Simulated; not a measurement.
# Dielectric response of Li2S (110) films

How well do thin antifluorite Li2S (110) films screen a perpendicular field?

Main program and level: unnamed code; plane-wave DFT, PBEsol, built-in PAW, in the first sound run; inputs show where later runs differ.

### 1. Starting point

The cell holds 12 atoms: 4 S and 8 Li. Its edges and angles: a = 4.045 Å, b = 5.720 Å, c = 24.067 Å, α = 90.0°, β = 90.0°, γ = 90.0°. It derives from Li2S (antifluorite Li2S). Vacuum lies along c.

### 2. Relaxing the slab, 12 atoms, units 4

The structure is relaxed first, because levels and dipoles at a surface follow the positions of the outer atoms.

Input file input.yaml:

```yaml
crystal:
  lattice:
    - [4.04465079, 0.0, 0.0]
    - [0.0, 5.72, 0.0]
    - [0.0, 0.0, 24.0669761826]
  atoms:
    - { symbol: S, position: [0.5, 0.5, 0.3739564095] }
    - { symbol: Li, position: [0.0, 0.75, 0.3739564095] }
    - { symbol: Li, position: [0.0, 0.25, 0.3739564095] }
    - { symbol: S, position: [0.0, 0.0, 0.4579854698] }
    - { symbol: Li, position: [0.5, 0.25, 0.4579854698] }
    - { symbol: Li, position: [0.5, 0.75, 0.4579854698] }
    - { symbol: S, position: [0.5, 0.5, 0.5420145302] }
    - { symbol: Li, position: [0.0, 0.75, 0.5420145302] }
    - { symbol: Li, position: [0.0, 0.25, 0.5420145302] }
    - { symbol: S, position: [0.0, 0.0, 0.6260435905] }
    - { symbol: Li, position: [0.5, 0.25, 0.6260435905] }
    - { symbol: Li, position: [0.5, 0.75, 0.6260435905] }
kpoints:
  mp_grid: { grid: [6, 6, 1] }
hamiltonian:
  xc: pbesol
scf:
  occupations: { method: fixed }
  convergence: { dr2_threshold: 1.0e-09 }
efield:
  axis: 3
  dipole_correction: true
  ramp_position: 0.97
  ramp_width: 0.06
relax:
  f_tol: 0.003
  max_steps: 100
output:
  eigenvalues: true
  write_potential: true
  write_density: true
  volumetric_format: npy
```

Started as:

```
dft run input.yaml --threads 4 --pin off --max-ram 6144MiB --backend cpu --events-out ev --progress --plain --runs-dir out
```

Numbers of over 12 decimals in the logs are rounded to 6 here.

The log of the run:

```text
Engine: dft, aarch64-unknown-linux-gnu
Pseudopotentials: kind: paw
Pseudopotential: S, paw, valence charge 6, recommended cutoff 420 eV (normal), S.paw
Pseudopotential: Li, paw, valence charge 3, recommended cutoff 420 eV (normal), Li.paw
Functional definition: PBEsol
  exchange = pbesol_x
  correlation = pbesol_c
Crystal: 12 atoms, lattice volume = 556.799 Å³
Basis set: ecut = 420 eV, 10927 PW (Γ), exchange–correlation on 60×80×324 points (8 copies of the dense FFT grid, shifted against one another)
Bands: 36, of which v1, the nominal top of the filled ones, is band 24 counted from 1 (23 counted from 0)
Symmetry: 4 space group operations
k-points: 16 of 36
Non-local potential: S, projectors of the file, l = 0: 2, l = 1: 2, l = 2: 2
Non-local potential: Li, projectors of the file, l = 0: 3, l = 1: 2, l = 2: 1
PAW form: soft (Blöchl's): semilocal exchange-correlation on the pseudo side does not see the compensation charge
PAW frozen core: S, regenerated for the run's functional, and the local potential with it (the file was generated under x = pbe(κ = 0.804, μ = 0.219515), c = pbe(β = 0.066725))
PAW one-centre angular grid: S, 110 points (default); XC on 64 Gauss nodes
PAW one-centre angular grid: Li, 110 points (default); XC on 64 Gauss nodes
Initial density: superposition of atomic densities (neutral atoms: chi_scale 0, normalization atom), corrected by the library's trained network
Initial wavefunctions: pseudopotential atomic-orbital guess
Functional: x = pbesol(κ = 0.804, μ = 0.123457), c = pbesol(β = 0.046)
SCF iter   1: F=—  HF=-5177.894185 eV  |F-HF|=—  |Δ(HF+E_count)|=         —  Δρ=1.61e-3  dr2=2.01e-2  ethr=1.77e-3  p=0.000 e·Å  D=5.82e-14 V/Å  ΔV_dip=-0.00 eV  dr2_dipole=7.08e-12  V_vac-E_F(+/−)=5.04/5.04 eV  ⟨swp⟩=5.6  Hψ=2428  notcnv=0  defer=155
efield: sawtooth ramp at fractional position 0.9700 (set: `efield.ramp_position`, or a place that a band, a saddle search or an elastic batch's reference lends), width 0.0600; the density the first Hamiltonian is built on has a dipole p = 0.000 e·Å; the dipole correction subtracts the counter field D = 5.82e-14 V/Å, which shifts the + side's vacuum level by -0.00 eV against the − side's; the planar-averaged density in the ramp window peaks in size at 3.3e-6 e/Å³
preconditioner: auto → Resta (q_TF=auto, 1.813 Å⁻¹)  ε∞=1.9  [insulator: Δε(μ)=2.940 eV  Ē_g=9.172 eV  n_scr=48 (ndim 8)  ℏωp=8.9 eV  f_vac=0.600  ε∞_Penn≈1.9  vacuum switching on, ρ_ref=6.1e-3 e/Å³]
SCF iter   2: F=—  HF=-5177.886660 eV  |F-HF|=—  |Δ(HF+E_count)|=   7.52e-3  Δρ=5.98e-4  dr2=1.65e-3  ethr=4.20e-5  p=-0.000 e·Å  D=-6.68e-7 V/Å  ΔV_dip=0.00 eV  dr2_dipole=3.55e-12  V_vac-E_F(+/−)=5.07/5.07 eV  ⟨swp⟩=2.1  Hψ=927  notcnv=0  defer=160
density mixer auto → msr1: gapped (density of states about μ 0.01 of a free-electron gas's, 48 screened modes)
SCF iter   3: F=—  HF=-5177.886539 eV  |F-HF|=—  |Δ(HF+E_count)|=   1.21e-4  Δρ=1.54e-4  dr2=1.67e-4  ethr=3.43e-6  p=0.000 e·Å  D=1.73e-7 V/Å  ΔV_dip=-0.00 eV  dr2_dipole=1.86e-16  V_vac-E_F(+/−)=5.05/5.05 eV  ⟨swp⟩=2.7  Hψ=915  notcnv=0  defer=160
SCF iter   4: F=—  HF=-5177.886630 eV  |F-HF|=—  |Δ(HF+E_count)|=   9.06e-5  Δρ=4.34e-5  dr2=1.60e-5  ethr=3.48e-7  p=0.000 e·Å  D=1.74e-7 V/Å  ΔV_dip=-0.00 eV  dr2_dipole=7.87e-13  V_vac-E_F(+/−)=5.05/5.05 eV  ⟨swp⟩=2.0  Hψ=689  notcnv=0  defer=160
SCF iter   5: F=—  HF=-5177.886645 eV  |F-HF|=—  |Δ(HF+E_count)|=   1.50e-5  Δρ=1.53e-5  dr2=5.29e-6  ethr=3.34e-8  p=-0.000 e·Å  D=-1.66e-7 V/Å  ΔV_dip=0.00 eV  dr2_dipole=3.23e-12  V_vac-E_F(+/−)=5.05/5.05 eV  ⟨swp⟩=2.0  Hψ=679  notcnv=0  defer=159
SCF iter   6: F=—  HF=-5177.886641 eV  |F-HF|=—  |Δ(HF+E_count)|=   3.23e-6  Δρ=3.41e-6  dr2=7.07e-8  ethr=1.10e-8  p=0.000 e·Å  D=2.02e-7 V/Å  ΔV_dip=-0.00 eV  dr2_dipole=3.37e-13  V_vac-E_F(+/−)=5.05/5.05 eV  ⟨swp⟩=2.0  Hψ=659  notcnv=0  defer=150
SCF iter   7: F=—  HF=-5177.886726 eV  |F-HF|=—  |Δ(HF+E_count)|=   8.44e-5  Δρ=1.39e-6  dr2=1.83e-8  ethr=1.47e-10  p=-0.000 e·Å  D=-2.54e-8 V/Å  ΔV_dip=0.00 eV  dr2_dipole=1.73e-14  V_vac-E_F(+/−)=5.05/5.05 eV  ⟨swp⟩=2.0  Hψ=794  notcnv=0  defer=139
iter 8 did not close the SCF: its close was put off until two iterations running show no level that it waits for move by more than its bar (scf_convergence_deferred on its scf_iter line)
SCF iter   8: F=-5177.886726 eV  HF=-5177.886726 eV  |F-HF|=4.15e-10  |Δ(HF+E_count)|=   3.49e-9  Δρ=2.42e-7  dr2=2.86e-10  ethr=2.08e-12  p=-0.000 e·Å  D=-2.08e-8 V/Å  ΔV_dip=0.00 eV  dr2_dipole=2.52e-14  V_vac-E_F(+/−)=5.05/5.05 eV  ⟨swp⟩=25.2  Hψ=5944  notcnv=0
iter 9 did not close the SCF: its close was put off until two iterations running show no level that it waits for move by more than its bar (scf_convergence_deferred on its scf_iter line)
SCF iter   9: F=-5177.886726 eV  HF=-5177.886726 eV  |F-HF|=1.82e-12  |Δ(HF+E_count)|=  4.76e-10  Δρ=4.09e-8  dr2=1.04e-11  ethr=1.00e-12  p=0.000 e·Å  D=5.17e-8 V/Å  ΔV_dip=-0.00 eV  dr2_dipole=1.06e-13  V_vac-E_F(+/−)=5.05/5.05 eV  ⟨swp⟩=6.2  Hψ=2837  notcnv=0
SCF iter  10: F=-5177.886726 eV  HF=-5177.886726 eV  |F-HF|=1.27e-11  |Δ(HF+E_count)|=  1.09e-11  Δρ=1.28e-8  dr2=2.18e-12  ethr=1.00e-12  p=-0.000 e·Å  D=-8.19e-8 V/Å  ΔV_dip=0.00 eV  dr2_dipole=2.56e-13  V_vac-E_F(+/−)=5.05/5.05 eV  ⟨swp⟩=4.2  Hψ=2112  notcnv=0
SCF 1 converged in 10 iterations: F = -5177.886726 eV  dr2 = 2.18e-12
  greatest PAW one-centre occupation: 1.000 electrons in one spin orbital (limit 2), on the Li atom at site 5 (counted from 0), in its partial waves of l = 0
relax step   1: F+E_penalty+E_count = -5177.88672568 eV  Δ(F+E_penalty+E_count) = +0.000e0 eV  max|allowed force component| = 6.897e-1 eV/Å  Δτ_max = 0.0000 Å  (10 SCF iters, accepted)
Initial density: handed on by an earlier stage of this run
Initial wavefunctions: those handed on with the density
iter 1 solved again at ethr=1.12e-4 eV; its pass at ethr=3.10e-3 eV (dr2=5.36e-2 eV) is discarded
SCF iter   1: F=—  HF=-5178.169574 eV  |F-HF|=—  |Δ(HF+E_count)|=         —  Δρ=2.47e-3  dr2=5.39e-2  ethr=1.12e-4  p=-0.000 e·Å  D=-8.19e-8 V/Å  ΔV_dip=0.00 eV  dr2_dipole=2.61e-12  V_vac-E_F(+/−)=5.25/5.25 eV  ⟨swp⟩=2.1  Hψ=2203  notcnv=0  defer=156
[...]
SCF iter  10: F=-5178.216008 eV  HF=-5178.216008 eV  |F-HF|=7.28e-12  |Δ(HF+E_count)|=  3.58e-10  Δρ=2.49e-8  dr2=5.09e-12  ethr=1.00e-12  p=-0.000 e·Å  D=-1.03e-7 V/Å  ΔV_dip=0.00 eV  dr2_dipole=1.34e-13  V_vac-E_F(+/−)=5.42/5.42 eV  ⟨swp⟩=6.7  Hψ=2672  notcnv=0
SCF 3 converged in 10 iterations: F = -5178.216008 eV  dr2 = 5.09e-12
  greatest PAW one-centre occupation: 1.000 electrons in one spin orbital (limit 2), on the Li atom at site 11 (counted from 0), in its partial waves of l = 0
relax step   3: F+E_penalty+E_count = -5178.21600760 eV  Δ(F+E_penalty+E_count) = -2.535e-2 eV  max|allowed force component| = 7.624e-2 eV/Å  Δτ_max = 0.0589 Å  (10 SCF iters, accepted)
[...]
relax step   4: F+E_penalty+E_count = -5178.22030344 eV  Δ(F+E_penalty+E_count) = -4.296e-3 eV  max|allowed force component| = 2.073e-2 eV/Å  Δτ_max = 0.0276 Å  (8 SCF iters, accepted)
[...]
relax step   5: F+E_penalty+E_count = -5178.22032970 eV  Δ(F+E_penalty+E_count) = -2.626e-5 eV  max|allowed force component| = 2.607e-2 eV/Å  Δτ_max = 0.0082 Å  (8 SCF iters, accepted)
SCF iter   1: F=—  HF=-5178.220534 eV  |F-HF|=—  |Δ(HF+E_count)|=         —  Δρ=7.12e-5  dr2=2.48e-4  ethr=3.58e-6  p=-0.000 e·Å  D=-3.55e-8 V/Å  ΔV_dip=0.00 eV  dr2_dipole=2.07e-12  V_vac-E_F(+/−)=5.42/5.42 eV  ⟨swp⟩=2.9  Hψ=1069  notcnv=0  defer=160
efield: sawtooth ramp at fractional position 0.9700 (set: `efield.ramp_position`, or a place that a band, a saddle search or an elastic batch's reference lends), width 0.0600; the density the first Hamiltonian is built on has a dipole p = -0.000 e·Å; the dipole correction subtracts the counter field D = -3.55e-8 V/Å, which shifts the + side's vacuum level by +0.00 eV against the − side's; the planar-averaged density in the ramp window peaks in size at 9.2e-7 e/Å³
preconditioner: auto → Resta (q_TF=auto, 1.813 Å⁻¹)  ε∞=1.9  [insulator: Δε(μ)=3.626 eV  Ē_g=9.431 eV  n_scr=48 (ndim 8)  ℏωp=8.9 eV  f_vac=0.616  ε∞_Penn≈1.9  vacuum switching on, ρ_ref=6.5e-3 e/Å³]
SCF iter   2: F=—  HF=-5178.220479 eV  |F-HF|=—  |Δ(HF+E_count)|=   5.51e-5  Δρ=3.28e-5  dr2=9.68e-6  ethr=5.17e-7  p=0.000 e·Å  D=2.76e-7 V/Å  ΔV_dip=-0.00 eV  dr2_dipole=1.06e-13  V_vac-E_F(+/−)=5.40/5.40 eV  ⟨swp⟩=2.0  Hψ=861  notcnv=0  defer=154  κ⁻¹=1.0e0(r=1)
density mixer auto → broyden: gapped, where msr1 would fit the directions that read negative (density of states about μ 0.00 of a free-electron gas's, 48 screened modes)
SCF iter   3: F=—  HF=-5178.220480 eV  |F-HF|=—  |Δ(HF+E_count)|=   7.14e-7  Δρ=1.25e-5  dr2=1.89e-6  ethr=2.02e-8  p=0.000 e·Å  D=2.11e-7 V/Å  ΔV_dip=-0.00 eV  dr2_dipole=4.34e-14  V_vac-E_F(+/−)=5.40/5.40 eV  ⟨swp⟩=2.0  Hψ=668  notcnv=0  defer=116  κ⁻¹=9.6e-3(r=2)
SCF iter   4: F=—  HF=-5178.220558 eV  |F-HF|=—  |Δ(HF+E_count)|=   7.85e-5  Δρ=3.85e-6  dr2=1.41e-7  ethr=3.93e-9  p=0.000 e·Å  D=1.32e-7 V/Å  ΔV_dip=-0.00 eV  dr2_dipole=7.25e-14  V_vac-E_F(+/−)=5.40/5.40 eV  ⟨swp⟩=2.0  Hψ=650  notcnv=0  defer=116  κ⁻¹=6.3e-4(r=3)
SCF iter   5: F=—  HF=-5178.220558 eV  |F-HF|=—  |Δ(HF+E_count)|=   1.66e-7  Δρ=1.60e-6  dr2=1.71e-8  ethr=2.93e-10  p=0.000 e·Å  D=2.08e-7 V/Å  ΔV_dip=-0.00 eV  dr2_dipole=6.69e-15  V_vac-E_F(+/−)=5.40/5.40 eV  ⟨swp⟩=2.0  Hψ=636  notcnv=0  defer=116  κ⁻¹=6.8e-5(r=4)
SCF iter   6: F=-5178.220558 eV  HF=-5178.220558 eV  |F-HF|=1.04e-9  |Δ(HF+E_count)|=   3.11e-8  Δρ=3.05e-7  dr2=5.50e-10  ethr=2.08e-12  p=0.000 e·Å  D=1.85e-7 V/Å  ΔV_dip=-0.00 eV  dr2_dipole=2.68e-13  V_vac-E_F(+/−)=5.40/5.40 eV  ⟨swp⟩=13.0  Hψ=4129  notcnv=0
SCF 6 converged in 6 iterations: F = -5178.220558 eV  dr2 = 5.50e-10
relax step   6: F+E_penalty+E_count = -5178.22055827 eV  Δ(F+E_penalty+E_count) = -2.286e-4 eV  max|allowed force component| = 2.107e-4 eV/Å  Δτ_max = 0.0035 Å  (6 SCF iters, accepted)
WARN: The output density's exchange-correlation potential varies sharply where the density is thin. Do not read a vacuum level from v_tot or v_xc, or from such a field of the output density. On a cell that repeats whose density bears no net charge and no dipole along the vacuum's axis use v_es (v_loc + v_h of the components); under efield.dipole_correction with no amplitude use v_es + v_field, which holds any externa [...]
SCF converged after 6 iterations
Stability not checked: this state was not tested for a lower state beside it, because the mixer in use, unlike msr1, does not test its closes by its own steps (another_mixer; see scf.mixing.algorithm and scf.lower_state_search)
Free energy (F): -5178.220558 eV
Harris-Foulkes:  -5178.220558 eV  (|F-HF|=1.04e-9)
Internal energy: -5178.220558 eV  (E = F + TS)
E sigma→0 (E₀):  -5178.220558 eV
Fermi energy:    -2.831080 eV
Dipole field:    D = -0.000000 V/Å  (p = -0.000001 e·Å, saw-weighted, corrected)
Work function:   Φ+ = 5.4005 eV   Φ− = 5.4004 eV
Levels:          The Fermi level and band energies are counted from a zero that moves with the ramp; work functions are not
--- Per-component energies (eV) ---
  E_band       = -942.470075
  E_kinetic    = 607.931656
  E_local      = -18354.699921  (includes V_loc(G=0)·N_el)
  E_nonlocal   = -151.124696
  E_hartree    = 8767.133222
  E_xc         = -473.446875
  E_vxc        = -464.952091  (∫ρ·V_xc dr)
  E_paw        = -2493.976167  (= ΣΔE_a)
  E_vpaw       = -113.891389  (= ΣTr[D̂ρ^β])
  E_aug_tail   = 0.000138  (compensation charges beyond the density's cutoff)
  E_efield     = 0.000000  (sawtooth field / dipole correction)
  E_vefield    = -0.000000  (∫n·V_field dr)
  E_ewald      = 6919.714289
  E_core_change = 0.247797  (= ΣΔE_core)
  E_smearing   = -0.000000  (= −TS)
  E_closure    = 0.000000  (closes the sum)
  Σ components = -5178.220558   (vs F -5178.220558, Δ=0.00e0)
--- Forces (eV/Å), atoms counted from 1 ---
  atom   1  S      0.00000000     0.00000000    -0.00006242
  atom   2  Li     0.00000000     0.00014610    -0.00010062
  atom   3  Li     0.00000000    -0.00014610    -0.00010062
  atom   4  S      0.00000000     0.00000000    -0.00020623
  atom   5  Li     0.00000000    -0.00015411     0.00000836
  atom   6  Li     0.00000000     0.00015411     0.00000836
  atom   7  S      0.00000000     0.00000000     0.00021070
  atom   8  Li     0.00000000    -0.00015372    -0.00000999
  atom   9  Li     0.00000000     0.00015372    -0.00000999
  atom  10  S      0.00000000     0.00000000     0.00006404
  atom  11  Li     0.00000000     0.00014664     0.00009944
  atom  12  Li     0.00000000    -0.00014664     0.00009944
  max |Σ_I F_I| component: 4.74e-7 eV/Å
--- Band table (eV; the first three rows and the last of 16) ---
  k-point 0: bands = [... 20 lower, -3.1993, -3.0184, -2.8441, -2.8311, 0.7890, 0.9055, 1.4429, 2.2734, ... 8 higher]
  k-point 1: bands = [... 20 lower, -3.0567, -2.9940, -2.9411, -2.9389, 1.0006, 1.0017, 1.5645, 2.3005, ... 8 higher]
  k-point 2: bands = [... 20 lower, -3.2090, -3.1641, -3.0517, -2.9310, 1.2697, 1.3598, 1.9292, 2.4026, ... 8 higher]
  k-point 15: bands = [... 20 lower, -3.3286, -3.3286, -2.9978, -2.9978, 2.5604, 2.5604, 2.5806, 2.5806, ... 8 higher]
--- Relaxed structure (6 steps of the walk, 6 accepted, 0 SCFs on fresh bases) ---
  F+E_penalty+E_count = -5178.22055827 eV   max|allowed force component| = 2.107e-4 eV/Å
  atoms:
    - { symbol: S, position: [0.5, 0.5, 0.378832] }
    - { symbol: Li, position: [0, 0.722552, 0.380896] }
    - { symbol: Li, position: [0, 0.277448, 0.380896] }
    - { symbol: S, position: [0, -5.054555582683005e-19, 0.456198] }
    - { symbol: Li, position: [0.5, 0.250572, 0.459103] }
    - { symbol: Li, position: [0.5, 0.749428, 0.459103] }
    - { symbol: S, position: [0.5, 0.5, 0.543802] }
    - { symbol: Li, position: [0, 0.750572, 0.540897] }
    - { symbol: Li, position: [0, 0.249428, 0.540897] }
    - { symbol: S, position: [0, -5.054555582683005e-19, 0.621168] }
    - { symbol: Li, position: [0.5, 0.222552, 0.619104] }
    - { symbol: Li, position: [0.5, 0.777448, 0.619104] }
```

Run time: 52 s. Hardware: 4 threads of Arm Neoverse V2, shared host; peak memory 0.96 GiB; 3.4 min of CPU time.

Relaxation path:

```
step  energy less that of the first step (eV)  largest force component (eV/Å)
   1                                   0.0000                          0.6897
   2                                  -0.3039                          0.1506
   3                                  -0.3293                          0.0762
   4                                  -0.3336                          0.0207
   5                                  -0.3336                          0.0261
   6                                  -0.3338                          0.0002
```

Forces are held to the 4 operations that the run works with; a distortion that breaks them can't arise in this run.

The atoms that moved most (Å):

```
atom     dx      dy      dz  length
 Li2  0.000  -0.157   0.167   0.229
 Li3  0.000   0.157   0.167   0.229
Li11  0.000  -0.157  -0.167   0.229
Li12  0.000   0.157  -0.167   0.229
 S10  0.000   0.000  -0.117   0.117
  S1  0.000   0.000   0.117   0.117
  S4  0.000   0.000  -0.043   0.043
  S7  0.000   0.000   0.043   0.043
```

Numbers from this step:

* gap on the k-mesh: 3.620 eV
* dipole along the normal: -7.16e-7 e·Å
* ionisation energy, upper face: 5.400 eV
* electron affinity, upper face: 1.780 eV

Running mean over 2.022 Å of the planar mean; the ramp of the sawtooth is left out. Table of electron's electrostatic potential energy less the highest filled level by z:

z (Å), electron's electrostatic potential energy less the highest filled level (eV) and a bar from the least value:
```
        3       5.40 ##############################
        4       5.40 ##############################
        5       5.40 ##############################
        6       5.38 ##############################
        7       5.18 #############################
        8       2.78 ##################
        9      -0.42 ###
       10      -1.08 
       11      -0.60 ##
       12      -0.52 ###
       13      -0.58 ##
       14      -1.09 
       15      -0.49 ###
       16       2.48 ################
       17       5.13 #############################
       18       5.38 ##############################
       19       5.40 ##############################
       20       5.40 ##############################
       21       5.40 ##############################
```

The relaxation took 6 steps and lowered the energy by 0.33 eV; the largest force on the free atoms ends at 2.1e-4 eV/Å.

The gap is 3.62 eV, with the valence edge 5.40 eV and the conduction edge 1.78 eV under the upper vacuum level.

### 3. Atoms held, 12 atoms, units 4, field 0.1 V/Å

A sawtooth potential applies the field, turning back in the middle of the vacuum. With the dipole correction the typed value is the field outside the slab. The induced dipole is small, so the SCF threshold is tight.

Input file input.yaml:

```yaml
crystal:
  lattice:
    - [4.04465079, 0.0, 0.0]
    - [0.0, 5.72, 0.0]
    - [0.0, 0.0, 24.0669761826]
  atoms:
    - { symbol: S, position: [0.5, 0.5, 0.3788317292] }
    - { symbol: Li, position: [0.0, 0.722551729, 0.3808962423] }
    - { symbol: Li, position: [0.0, 0.277448271, 0.3808962423] }
    - { symbol: S, position: [0.0, 0.0, 0.4561975081] }
    - { symbol: Li, position: [0.5, 0.2505723677, 0.4591034014] }
    - { symbol: Li, position: [0.5, 0.7494276323, 0.4591034014] }
    - { symbol: S, position: [0.5, 0.5, 0.5438024805] }
    - { symbol: Li, position: [0.0, 0.75057236, 0.5408966016] }
    - { symbol: Li, position: [0.0, 0.24942764, 0.5408966016] }
    - { symbol: S, position: [0.0, 0.0, 0.6211682657] }
    - { symbol: Li, position: [0.5, 0.2225517268, 0.6191037629] }
    - { symbol: Li, position: [0.5, 0.7774482732, 0.6191037629] }
kpoints:
  mp_grid: { grid: [6, 6, 1] }
hamiltonian:
  xc: pbesol
scf:
  occupations: { method: fixed }
  convergence: { dr2_threshold: 1.0e-10 }
efield:
  axis: 3
  dipole_correction: true
  ramp_position: 0.97
  ramp_width: 0.06
  amplitude: 0.1
output:
  write_potential: true
  write_density: true
  volumetric_format: npy
```

The log of the run:

```text
[...]
Crystal: 12 atoms, lattice volume = 556.799 Å³
Basis set: ecut = 420 eV, 10927 PW (Γ)
Bands: 36, of which v1, the nominal top of the filled ones, is band 24 counted from 1 (23 counted from 0)
Symmetry: 4 space group operations
k-points: 16 of 36
[...]
SCF iter   1: F=—  HF=-5181.422248 eV  |F-HF|=—  |Δ(HF+E_count)|=         —  Δρ=2.18e-2  dr2=8.97e0  ethr=3.10e-3  p=0.112 e·Å  D=3.63e-2 V/Å  ΔV_dip=-0.87 eV  dr2_dipole=1.48e-3  V_vac-E_F(+/−)=10.96/9.65 eV  ⟨swp⟩=5.9  Hψ=2410  notcnv=0  defer=156
[...]
SCF iter  12: F=-5178.225058 eV  HF=-5178.225058 eV  |F-HF|=1.07e-10  |Δ(HF+E_count)|=   1.63e-9  Δρ=1.02e-7  dr2=5.77e-11  ethr=1.00e-12  p=0.085 e·Å  D=2.77e-2 V/Å  ΔV_dip=-0.67 eV  dr2_dipole=1.17e-14  V_vac-E_F(+/−)=6.13/4.61 eV  ⟨swp⟩=21.9  Hψ=4204  notcnv=0
SCF 1 converged in 12 iterations: F = -5178.225058 eV  dr2 = 5.77e-11
[...]
SCF converged after 12 iterations
[...]
Free energy (F): -5178.225058 eV
[...]
Internal energy: -5178.225058 eV  (E = F + TS)
E sigma→0 (E₀):  -5178.225058 eV
Fermi energy:    -2.820627 eV
Dipole field:    D = 0.027672 V/Å  (p = 0.085148 e·Å, saw-weighted, corrected)
Work function:   not extracted (applied field tilts the vacuum); planar V_es + V_field profile in the machine report
[...]
--- Band table (eV; the first three rows and the last of 16) ---
  k-point 0: bands = [... 20 lower, -3.1904, -3.0277, -2.8371, -2.8206, 0.7420, 0.9259, 1.4374, 2.1967, ... 8 higher]
  k-point 1: bands = [... 20 lower, -3.0714, -2.9971, -2.9274, -2.9227, 0.9127, 1.0591, 1.5643, 2.2978, ... 8 higher]
  k-point 2: bands = [... 20 lower, -3.2408, -3.1293, -3.0374, -2.9251, 1.1995, 1.4029, 1.9243, 2.3977, ... 8 higher]
  k-point 15: bands = [... 20 lower, -3.3679, -3.2864, -3.0627, -2.9331, 2.4534, 2.5221, 2.6289, 2.6592, ... 8 higher]
```

Elapsed: 10 s, on 4 threads; peak memory 0.94 GiB.

The column dr2 measures how far the density is from self-consistency, as an energy; F and HF (Harris–Foulkes) agree once it is small.

Numbers from this step:

| Property | Result |
| --- | --- |
| gap on the k-mesh | 3.563 eV |
| dipole along the normal | 0.08515 e·Å |

The dipole is 0.0851 e·Å, and the gap on the mesh 3.563 eV.

[end of part 1 of 4]

[Logs are printed without paths, hosts, clocks, repeated set-up lines and the standing remarks that a program may print on its own settings, such as how far it seeks lower states.]

[Hosts, paths, dates, database ids (printed as entryN), source tags and the programs' standing remarks are cut or masked in the printed files.]

[Maps of the electrostatic potential energy from the program leave out the sawtooth potential of an applied field or a dipole correction, so their vacuum need not be flat; planar profiles and work functions include it.]
